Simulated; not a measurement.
# Transmission past a defect: (2,2) C nanotube, F placed on top of one C, part 3 of 4

What does the defect do to the conductance?

DFT PBE, plane waves, PAW; relaxation of a wire's period (the session's first sound run).

So far. Step 2 (Relaxation of atoms and period): The cell's length comes to 2.582 Å with spin left out. Step 3 (The perfect wire): At the computed energy nearest the Fermi level there are 2 channels a spin.

**4. Relaxation of the scattering region**

This step: DFT PBE, plane waves, PAW; relaxation of a junction in a wire, ends held.

System of this step: (2,2) C nanotube, F placed on top of one C. The cell holds 73 atoms: 72 C and 1 F. Its edges and angles: a = 9.512 Å, b = 9.512 Å, c = 23.241 Å, α = 90.0°, β = 90.0°, γ = 90.0°. Regions: held atoms, 48 atoms (48 C); free atoms, 25 atoms (24 C and 1 F). Vacuum lies along a and b. The structure's axis is c.

25 atoms at the defect are free to relax, while 48 stay where the perfect wire has them, so that the ends still repeat as a lead. The cutoff is set under the files' recommended one to save time.

The input, input.yaml:

```yaml
crystal:
  lattice:
    - [9.512, 0.0, 0.0]
    - [0.0, 9.512, 0.0]
    - [0.0, 0.0, 23.241208054]
  atoms:
    - { symbol: C, position: [0.623207161, 0.582076958, 0.0] }
    - { symbol: C, position: [0.634051142, 0.436873265, 0.0] }
    - { symbol: C, position: [0.417923042, 0.623207161, 0.055555556] }
    - { symbol: C, position: [0.563126735, 0.634051142, 0.055555556] }
    - { symbol: C, position: [0.436873265, 0.365948858, 0.055555556] }
    - { symbol: C, position: [0.582076958, 0.376792839, 0.055555556] }
    - { symbol: C, position: [0.365948858, 0.563126735, 0.0] }
    - { symbol: C, position: [0.376792839, 0.417923042, 0.0] }
    - { symbol: C, position: [0.623207161, 0.582076958, 0.111111111] }
    - { symbol: C, position: [0.634051142, 0.436873265, 0.111111111] }
    - { symbol: C, position: [0.417923042, 0.623207161, 0.166666667] }
    - { symbol: C, position: [0.563126735, 0.634051142, 0.166666667] }
    - { symbol: C, position: [0.436873265, 0.365948858, 0.166666667] }
    - { symbol: C, position: [0.582076958, 0.376792839, 0.166666667] }
    - { symbol: C, position: [0.365948858, 0.563126735, 0.111111111] }
    - { symbol: C, position: [0.376792839, 0.417923042, 0.111111111] }
    - { symbol: C, position: [0.623207161, 0.582076958, 0.222222222] }
    - { symbol: C, position: [0.634051142, 0.436873265, 0.222222222] }
    - { symbol: C, position: [0.417923042, 0.623207161, 0.277777778] }
    - { symbol: C, position: [0.563126735, 0.634051142, 0.277777778] }
    - { symbol: C, position: [0.436873265, 0.365948858, 0.277777778] }
    - { symbol: C, position: [0.582076958, 0.376792839, 0.277777778] }
    - { symbol: C, position: [0.365948858, 0.563126735, 0.222222222] }
    - { symbol: C, position: [0.376792839, 0.417923042, 0.222222222] }
    - { symbol: C, position: [0.623207161, 0.582076958, 0.333333333] }
    - { symbol: C, position: [0.634051142, 0.436873265, 0.333333333] }
    - { symbol: C, position: [0.417923042, 0.623207161, 0.388888889] }
    - { symbol: C, position: [0.563126735, 0.634051142, 0.388888889] }
    - { symbol: C, position: [0.436873265, 0.365948858, 0.388888889] }
    - { symbol: C, position: [0.582076958, 0.376792839, 0.388888889] }
    - { symbol: C, position: [0.365948858, 0.563126735, 0.333333333] }
    - { symbol: C, position: [0.376792839, 0.417923042, 0.333333333] }
    - { symbol: C, position: [0.623207161, 0.582076958, 0.444444444] }
    - { symbol: C, position: [0.634051142, 0.436873265, 0.444444444] }
    - { symbol: C, position: [0.417923042, 0.623207161, 0.5] }
    - { symbol: C, position: [0.563126735, 0.634051142, 0.5] }
    - { symbol: C, position: [0.436873265, 0.365948858, 0.5] }
    - { symbol: C, position: [0.582076958, 0.376792839, 0.5] }
    - { symbol: C, position: [0.365948858, 0.563126735, 0.444444444] }
    - { symbol: C, position: [0.376792839, 0.417923042, 0.444444444] }
    - { symbol: C, position: [0.623207161, 0.582076958, 0.555555556] }
    - { symbol: C, position: [0.634051142, 0.436873265, 0.555555556] }
    - { symbol: C, position: [0.417923042, 0.623207161, 0.611111111] }
    - { symbol: C, position: [0.563126735, 0.634051142, 0.611111111] }
    - { symbol: C, position: [0.436873265, 0.365948858, 0.611111111] }
    - { symbol: C, position: [0.582076958, 0.376792839, 0.611111111] }
    - { symbol: C, position: [0.365948858, 0.563126735, 0.555555556] }
    - { symbol: C, position: [0.376792839, 0.417923042, 0.555555556] }
    - { symbol: C, position: [0.623207161, 0.582076958, 0.666666667] }
    - { symbol: C, position: [0.634051142, 0.436873265, 0.666666667] }
    - { symbol: C, position: [0.417923042, 0.623207161, 0.722222222] }
    - { symbol: C, position: [0.563126735, 0.634051142, 0.722222222] }
    - { symbol: C, position: [0.436873265, 0.365948858, 0.722222222] }
    - { symbol: C, position: [0.582076958, 0.376792839, 0.722222222] }
    - { symbol: C, position: [0.365948858, 0.563126735, 0.666666667] }
    - { symbol: C, position: [0.376792839, 0.417923042, 0.666666667] }
    - { symbol: C, position: [0.623207161, 0.582076958, 0.777777778] }
    - { symbol: C, position: [0.634051142, 0.436873265, 0.777777778] }
    - { symbol: C, position: [0.417923042, 0.623207161, 0.833333333] }
    - { symbol: C, position: [0.563126735, 0.634051142, 0.833333333] }
    - { symbol: C, position: [0.436873265, 0.365948858, 0.833333333] }
    - { symbol: C, position: [0.582076958, 0.376792839, 0.833333333] }
    - { symbol: C, position: [0.365948858, 0.563126735, 0.777777778] }
    - { symbol: C, position: [0.376792839, 0.417923042, 0.777777778] }
    - { symbol: C, position: [0.623207161, 0.582076958, 0.888888889] }
    - { symbol: C, position: [0.634051142, 0.436873265, 0.888888889] }
    - { symbol: C, position: [0.417923042, 0.623207161, 0.944444444] }
    - { symbol: C, position: [0.563126735, 0.634051142, 0.944444444] }
    - { symbol: C, position: [0.436873265, 0.365948858, 0.944444444] }
    - { symbol: C, position: [0.582076958, 0.376792839, 0.944444444] }
    - { symbol: C, position: [0.365948858, 0.563126735, 0.888888889] }
    - { symbol: C, position: [0.376792839, 0.417923042, 0.888888889] }
    - { symbol: F, position: [0.226125477, 0.563126747, 0.444444444], spin: 0.4 }
magnetization:
  spin_polarized: true
kpoints:
  mp_grid: { grid: [1, 1, 1] }
scf:
  occupations: { method: fermi_dirac, width: 0.1 }
hamiltonian:
  xc: pbe
relax:
  constraints:
    - { sites: [0, 1, 2, 3, 4, 5, 6, 7, 8, 9, 10, 11, 12, 13, 14, 15, 16, 17, 18, 19, 20, 21, 22, 23, 48, 49, 50, 51, 52, 53, 54, 55, 56, 57, 58, 59, 60, 61, 62, 63, 64, 65, 66, 67, 68, 69, 70, 71] }
  f_tol: 0.07
  max_steps: 30
basis:
  ecutwfc: "340 eV"
```

The run is started by

```console
$ dft run input.yaml --threads 8 --pin off --max-ram 16384MiB --backend cpu --events-out ev --progress --plain --runs-dir out
```

Numbers of over 12 decimals in the logs are rounded to 6 here.

The log of the run:

```text
[...]
Warning: crystal.symmetry: narrowed to the stabiliser of the relax constraints — unitary ops 2 → 1; lowered at sites 18, 19, 20, 21, 42, 43, 44, 45 (the operations that carried what is held of a site onto what its image site leaves free; the constrained walk keeps no symmetry that its constraints do not admit)
[...]
Crystal: 73 atoms, lattice volume = 2102.821 Å³
Basis set: ecut = 340 eV, 29909 PW (Γ), exchange–correlation on 120×120×288 points (8 copies of the dense FFT grid, shifted against one another)
Bands: 221, of which v1, the nominal top of the filled ones, is band 148 counted from 1 (147 counted from 0)
Symmetry: 1 space group operations
k-points: 1
[...]
Starting moments: Σ|m| = 0.4 μB on 1 of 73 sites
[...]
SCF iter   1: F=—  HF=-18830.383684 eV  |F-HF|=—  |Δ(HF+E_count)|=         —  Δρ=3.44e-2 (↑3.40e-2 ↓3.44e-2)  dr2=1.04e2  dr2_m=1.63e-1  M=0.096 μB ∫|m|=0.148 μB  β_m=0.30  ethr=3.10e-3  ⟨swp⟩=10.0  Hψ=2792  notcnv=0  defer=40
[...]
spin=Collinear: LDOS preconditioning applied to the charge; magnetization (m = ρ↑ − ρ↓) channel mixes plain (no charge-response kernel on spin).
SCF iter   2: F=—  HF=-18803.509960 eV  |F-HF|=—  |Δ(HF+E_count)|=    2.69e1  Δρ=2.03e-2 (↑2.02e-2 ↓2.03e-2)  dr2=2.75e1  dr2_m=8.85e-2  M=0.086 μB ∫|m|=0.145 μB  β_m=0.30  ethr=3.10e-3  ⟨swp⟩=4.0  Hψ=1142  notcnv=0  defer=88
[...]
SCF iter   7: F=—  HF=-18794.971027 eV  |F-HF|=—  |Δ(HF+E_count)|=   1.05e-2  Δρ=7.59e-4 (↑7.59e-4 ↓6.80e-4)  dr2=5.33e-2  dr2_m=4.58e-3  M=0.113 μB ∫|m|=0.179 μB  β_m=0.30  ethr=1.90e-5  ⟨swp⟩=2.0  Hψ=729  notcnv=0  defer=76
[...]
spin-set hold released at iteration 7 (site moments contracting): the magnetisation degrees of freedom join the quasi-Newton model from the next iteration; the mixer history was flushed
SCF iter   8: F=—  HF=-18794.966687 eV  |F-HF|=—  |Δ(HF+E_count)|=   4.34e-3  Δρ=5.34e-4 (↑5.34e-4 ↓4.74e-4)  dr2=2.57e-2  dr2_m=2.65e-3  M=0.125 μB ∫|m|=0.196 μB  β_m=0.52  ethr=1.81e-5  ⟨swp⟩=1.0  Hψ=366  notcnv=0  defer=76
[...]
SCF iter  21: F=-18794.995149 eV  HF=-18794.995149 eV  |F-HF|=1.95e-8  |Δ(HF+E_count)|=   2.22e-5  Δρ=7.13e-6 (↑6.02e-6 ↓7.13e-6)  dr2=1.10e-6  dr2_m=5.50e-7  M=0.737 μB ∫|m|=1.424 μB  ethr=3.03e-10  ⟨swp⟩=4.0  Hψ=1114  notcnv=0
at 3 of the mixer's solves, the last at iteration 13, it left a direction of its history that read negative out of its fit and stepped the other way along it
SCF 1 converged in 21 iterations: F = -18794.995149 eV  dr2 = 1.10e-6
[...]
relax step   1: F+E_penalty+E_count = -18794.99514917 eV  Δ(F+E_penalty+E_count) = +0.000e0 eV  max|allowed force component| = 6.489e0 eV/Å  Δτ_max = 0.0000 Å  (21 SCF iters, dr2 threshold 1.00e-4 eV, accepted)
[...]
Starting moments: Σ|m| = 0.4 μB on 1 of 73 sites; this step starts from the density that it was given
[...]
SCF iter  12: F=-18796.287104 eV  HF=-18796.287104 eV  |F-HF|=1.25e-8  |Δ(HF+E_count)|=   1.17e-6  Δρ=2.91e-6 (↑2.91e-6 ↓2.91e-6)  dr2=2.33e-7  dr2_m=1.39e-7  M=0.435 μB ∫|m|=0.874 μB  ethr=1.44e-10  ⟨swp⟩=1.0  Hψ=1352  notcnv=0
SCF 2 converged in 12 iterations: F = -18796.287104 eV  dr2 = 2.33e-7
[...]
relax step   2: F+E_penalty+E_count = -18796.28710408 eV  Δ(F+E_penalty+E_count) = -1.292e0 eV  max|allowed force component| = 2.979e0 eV/Å  Δτ_max = 0.1981 Å  (12 SCF iters, dr2 threshold 1.00e-4 eV, accepted)
SCF iter   1: F=—  HF=-18796.806486 eV  |F-HF|=—  |Δ(HF+E_count)|=         —  Δρ=4.60e-3 (↑4.46e-3 ↓4.60e-3)  dr2=6.55e-1  dr2_m=4.18e-2  M=0.264 μB ∫|m|=0.723 μB  β_m=0.30  ethr=2.42e-3  ⟨swp⟩=5.0  Hψ=1195  notcnv=0  defer=68
[...]
SCF iter  12: F=-18796.735129 eV  HF=-18796.735129 eV  |F-HF|=6.42e-8  |Δ(HF+E_count)|=   1.32e-6  Δρ=3.03e-6 (↑3.03e-6 ↓2.98e-6)  dr2=2.70e-7  dr2_m=1.22e-7  M=0.001 μB ∫|m|=0.008 μB  ethr=1.80e-10  ⟨swp⟩=1.0  Hψ=1180  notcnv=0
WARN: the starting moments were not kept: the SCF closed with an absolute magnetisation of 7.9e-3 μB, where they sum to 0.4 μB in size (1 site). That is at most 0.1 of that sum. Measured as dr2_m measures the in/out step, that magnetisation stands 1.1e-6 eV from none, at or under the dr2_threshold of 1.0e-4 eV: it is no larger than a step whose dr2_m would equal this threshold. The system may hold no moment; this SCF [...]
SCF 3 converged in 12 iterations: F = -18796.735129 eV  dr2 = 2.70e-7
[...]
relax step   3: F+E_penalty+E_count = -18796.73512911 eV  Δ(F+E_penalty+E_count) = -4.480e-1 eV  max|allowed force component| = 1.114e0 eV/Å  Δτ_max = 0.2000 Å  (12 SCF iters, dr2 threshold 1.00e-4 eV, accepted)
[...]
relax step   4: F+E_penalty+E_count = -18796.85503962 eV  Δ(F+E_penalty+E_count) = -1.199e-1 eV  max|allowed force component| = 5.423e-1 eV/Å  Δτ_max = 0.1565 Å  (6 SCF iters, dr2 threshold 1.00e-4 eV, accepted)
[...]
relax step   5: F+E_penalty+E_count = -18796.86930031 eV  Δ(F+E_penalty+E_count) = -1.426e-2 eV  max|allowed force component| = 1.417e-1 eV/Å  Δτ_max = 0.0317 Å  (5 SCF iters, dr2 threshold 4.12e-5 eV, accepted)
[...]
relax step   6: F+E_penalty+E_count = -18796.86865979 eV  Δ(F+E_penalty+E_count) = +6.405e-4 eV  max|allowed force component| = 2.782e-1 eV/Å  Δτ_max = 0.0134 Å  (8 SCF iters, rejected (line search))
SCF iter   1: F=—  HF=-18796.870974 eV  |F-HF|=—  |Δ(HF+E_count)|=         —  Δρ=2.66e-4 (↑2.46e-4 ↓2.66e-4)  dr2=3.46e-3  dr2_m=9.59e-5  M=0.000 μB ∫|m|=0.001 μB  β_m=0.30  ethr=6.82e-6  ⟨swp⟩=3.0  Hψ=910  notcnv=0  defer=68
[...]
SCF iter   8: F=-18796.870972 eV  HF=-18796.870972 eV  |F-HF|=1.17e-9  |Δ(HF+E_count)|=   1.74e-8  Δρ=2.03e-7 (↑2.02e-7 ↓2.03e-7)  dr2=6.79e-9  dr2_m=1.11e-11  M=0.000 μB ∫|m|=0.000 μB  ethr=2.20e-11  ⟨swp⟩=2.0  Hψ=1120  notcnv=0
[...]
SCF 7 converged in 8 iterations: F = -18796.870972 eV  dr2 = 6.79e-9
relax step   7: F+E_penalty+E_count = -18796.87097246 eV  Δ(F+E_penalty+E_count) = -1.672e-3 eV  max|allowed force component| = 3.201e-2 eV/Å  Δτ_max = 0.0066 Å  (8 SCF iters, accepted)
SCF converged after 8 iterations
Magnetization: 0.0000 μB (147.5000 up, 147.5000 down)
Absolute magnetization: 0.0001 μB (∫|ρ↑−ρ↓|, with the PAW one-centre terms)
[...]
Per-site moments (μB) at R_I (Å): [(5.161074247816925e-7, 0.571322), (-4.1700120419681304e-7, 0.571322), (-1.578847597833063e-7, 0.571322), (2.4759745423750835e-7, 0.571322), (-6.320637495080887e-7, 0.571322), (6.724544186373319e-7, 0.571322), (5.331219426079828e-8, 0.571322), (-6.2515193626779195e-9, 0.571322), (-3.192459324131691e-7, 0.571322), (3.7991329659195433e-7, 0.571322), (-1.1555437263024686e-7, 0.571322),  [...]
Free energy (F): -18796.870972 eV
[...]
Internal energy: -18796.173431 eV  (E = F + TS)
E sigma→0 (E₀):  -18796.522202 eV
Entropy (-TS):   -0.697541 eV (-9.555 meV/atom)
Fermi energy:    -0.892875 eV
[...]
--- Forces (eV/Å), atoms counted from 1 ---
  atom   1  C      0.00044001     0.08951133    -0.00379399
  atom   2  C      0.00787011    -0.10108449     0.01536193
  atom   3  C     -0.10446785     0.00942904     0.02087376
  atom   4  C      0.09295094    -0.00043768     0.01562654
  atom   5  C     -0.12726980     0.00417123     0.02192076
  atom   6  C      0.13061332    -0.00208633    -0.00396513
  atom   7  C     -0.00448672     0.08674821    -0.01295092
  atom   8  C     -0.00538853    -0.08127333    -0.00058114
  atom   9  C     -0.00812420     0.12458859     0.01375941
  atom  10  C      0.00816094    -0.12603592     0.01059896
  atom  11  C     -0.16475765     0.01858652    -0.05496560
  atom  12  C      0.17856274    -0.00240846     0.01429841
  atom  13  C     -0.16192652    -0.02623423     0.03492794
  atom  14  C      0.18465793    -0.00626998     0.03221006
  atom  15  C      0.00615637     0.17578655     0.02332111
  atom  16  C      0.00077737    -0.14957971    -0.01266229
  atom  17  C      0.03968682     0.03438996    -0.02463151
  atom  18  C      0.03151444    -0.07815467     0.03222881
  atom  19  C     -0.20706772    -0.01878762     0.10638458
  atom  20  C      0.04934062    -0.00055783     0.42839718
  atom  21  C      0.11954997     0.04854292     0.35362139
  atom  22  C     -0.03312429    -0.02592365     0.17132390
  atom  23  C     -0.01033677     0.08274146     0.05898505
  atom  24  C     -0.02839128    -0.05258238     0.07046722
  atom  25  C      0.00027005     0.00686015     0.00111883
  atom  26  C      0.00111899    -0.01275735     0.00407970
  atom  27  C      0.01269897     0.00776312     0.01193504
  atom  28  C      0.00355689     0.00552029    -0.00047777
  atom  29  C      0.01903882    -0.00396523     0.01508464
  atom  30  C     -0.01687395    -0.00826313    -0.01714743
  atom  31  C     -0.00538194     0.00728819     0.00396221
  atom  32  C      0.00341928     0.00258252    -0.00346956
  atom  33  C     -0.00739314    -0.00640720     0.00132352
  atom  34  C      0.00279299     0.00597723    -0.00123367
  atom  35  C      0.01414236     0.00735511    -0.01206458
  atom  36  C      0.00388248     0.00785211    -0.00104001
  atom  37  C      0.02169945    -0.00377694    -0.01621281
  atom  38  C     -0.02064921    -0.00983672     0.01624096
  atom  39  C     -0.00816669     0.02949375     0.00027043
  atom  40  C     -0.01369840    -0.03200926     0.00038435
[...]
atom  62  C      0.12696698    -0.00050617     0.00656165
  atom  63  C      0.00348367     0.16690581    -0.01840350
  atom  64  C     -0.00530392    -0.14177370     0.02154557
  atom  65  C      0.00051028     0.09089702     0.00475061
  atom  66  C      0.00724613    -0.10355487    -0.01703151
  atom  67  C     -0.10850535    -0.00375263     0.00159664
  atom  68  C      0.10206598     0.00368535     0.00015231
  atom  69  C     -0.06142437     0.00559681    -0.00013334
  atom  70  C      0.07070505    -0.02034050     0.00063584
  atom  71  C     -0.00514386     0.08712617     0.01069694
  atom  72  C     -0.00493746    -0.08147599     0.00154755
  atom  73  F     -0.01544488     0.00324067    -0.00030591
  max |Σ_I F_I| component: 3.76e-5 eV/Å
--- Relaxed structure (7 steps of the walk, 6 accepted, 0 SCFs on fresh bases) ---
  F+E_penalty+E_count = -18796.87097246 eV   max|allowed force component| = 3.201e-2 eV/Å
  atoms:
    - { symbol: C, position: [0.623207, 0.582077, -6.164381923481709e-11] }
    - { symbol: C, position: [0.634051142, 0.436873, -6.164381923481709e-11] }
    - { symbol: C, position: [0.417923, 0.623207, 0.055556] }
    - { symbol: C, position: [0.563127, 0.634051142, 0.055556] }
    - { symbol: C, position: [0.436873, 0.365949, 0.055556] }
    - { symbol: C, position: [0.582077, 0.376793, 0.055556] }
    - { symbol: C, position: [0.365949, 0.563127, -6.164381923481709e-11] }
    - { symbol: C, position: [0.376793, 0.417923, -6.164381923481709e-11] }
    - { symbol: C, position: [0.623207, 0.582077, 0.111111] }
    - { symbol: C, position: [0.634051142, 0.436873, 0.111111] }
    - { symbol: C, position: [0.417923, 0.623207, 0.166667] }
    - { symbol: C, position: [0.563127, 0.634051142, 0.166667] }
    - { symbol: C, position: [0.436873, 0.365949, 0.166667] }
    - { symbol: C, position: [0.582077, 0.376793, 0.166667] }
    - { symbol: C, position: [0.365949, 0.563127, 0.111111] }
    - { symbol: C, position: [0.376793, 0.417923, 0.111111] }
    - { symbol: C, position: [0.623207, 0.582077, 0.222222] }
    - { symbol: C, position: [0.634051142, 0.436873, 0.222222] }
    - { symbol: C, position: [0.417923, 0.623207, 0.277778] }
    - { symbol: C, position: [0.563127, 0.634051142, 0.277778] }
    - { symbol: C, position: [0.436873, 0.365949, 0.277778] }
    - { symbol: C, position: [0.582077, 0.376793, 0.277778] }
    - { symbol: C, position: [0.365949, 0.563127, 0.222222] }
    - { symbol: C, position: [0.376793, 0.417923, 0.222222] }
    - { symbol: C, position: [0.621906, 0.582581, 0.333987] }
    - { symbol: C, position: [0.634243, 0.436582, 0.334124] }
    - { symbol: C, position: [0.415257, 0.623291, 0.389544] }
    - { symbol: C, position: [0.561450, 0.633213, 0.389672] }
    - { symbol: C, position: [0.438604, 0.367514, 0.390455] }
    - { symbol: C, position: [0.588402, 0.375409, 0.389606] }
    - { symbol: C, position: [0.365108, 0.563561, 0.333534] }
    - { symbol: C, position: [0.379300, 0.418575, 0.334109] }
    - { symbol: C, position: [0.622060, 0.582715, 0.444178] }
    - { symbol: C, position: [0.643678, 0.434768, 0.444190] }
    - { symbol: C, position: [0.414960, 0.623311, 0.498828] }
    - { symbol: C, position: [0.561125, 0.633104, 0.498654] }
    - { symbol: C, position: [0.438714, 0.367543, 0.497879] }
    - { symbol: C, position: [0.588554, 0.375369, 0.498760] }
    - { symbol: C, position: [0.340511, 0.573405, 0.444170] }
    - { symbol: C, position: [0.373741, 0.409650, 0.444178] }
[...]
- { symbol: C, position: [0.436873, 0.365949, 0.833333] }
    - { symbol: C, position: [0.582077, 0.376793, 0.833333] }
    - { symbol: C, position: [0.365949, 0.563127, 0.777778] }
    - { symbol: C, position: [0.376793, 0.417923, 0.777778] }
    - { symbol: C, position: [0.623207, 0.582077, 0.888889] }
    - { symbol: C, position: [0.634051142, 0.436873, 0.888889] }
    - { symbol: C, position: [0.417923, 0.623207, 0.944444] }
    - { symbol: C, position: [0.563127, 0.634051142, 0.944444] }
    - { symbol: C, position: [0.436873, 0.365949, 0.944444] }
    - { symbol: C, position: [0.582077, 0.376793, 0.944444] }
    - { symbol: C, position: [0.365949, 0.563127, 0.888889] }
    - { symbol: C, position: [0.376793, 0.417923, 0.888889] }
    - { symbol: F, position: [0.199278, 0.610861, 0.444081] }
```

Run time: 72 s. Hardware: 8 threads of Arm Neoverse V2, shared host; peak memory 2.2 GiB.

Relaxation path:

| step | energy less that of the first step (eV) | largest force component (eV/Å) |
| --- | --- | --- |
| 1 | 0.0000 | 6.4890 |
| 2 | -1.2920 | 2.9793 |
| 3 | -1.7400 | 1.1144 |
| 4 | -1.8599 | 0.5423 |
| 5 | -1.8742 | 0.1417 |
| 6 | -1.8735 | 0.2782 |
| 7 | -1.8758 | 0.0320 |

Relaxation step 6 was tried and not accepted.

The atoms that moved most (Å):

| atom | dx | dy | dz | length |
| --- | --- | --- | --- | --- |
| F73 | -0.255 | 0.454 | -0.008 | 0.521 |
| C39 | -0.242 | 0.098 | -0.006 | 0.261 |
| C34 | 0.092 | -0.020 | -0.006 | 0.094 |
| C40 | -0.029 | -0.079 | -0.006 | 0.084 |
| C38 | 0.062 | -0.014 | -0.029 | 0.069 |
| C30 | 0.060 | -0.013 | 0.017 | 0.064 |
| C37 | 0.018 | 0.015 | -0.049 | 0.054 |
| C29 | 0.016 | 0.015 | 0.036 | 0.043 |

This step gave:

```yaml
energy_at_zero_smearing: -18796.5222 eV
```

The largest force component on a free atom ends at 0.032 eV/Å, under the limit of 0.07. F ends nearest to C at 1.39 Å.

(Part 3 of 4 ends here.)

[Logs are printed without paths, hosts, clocks, repeated set-up lines and the standing remarks that a program may print on its own settings, such as how far it seeks lower states.]

[Hosts, paths, dates, database ids (printed as entryN), source tags and the programs' standing remarks are cut or masked in the printed files.]
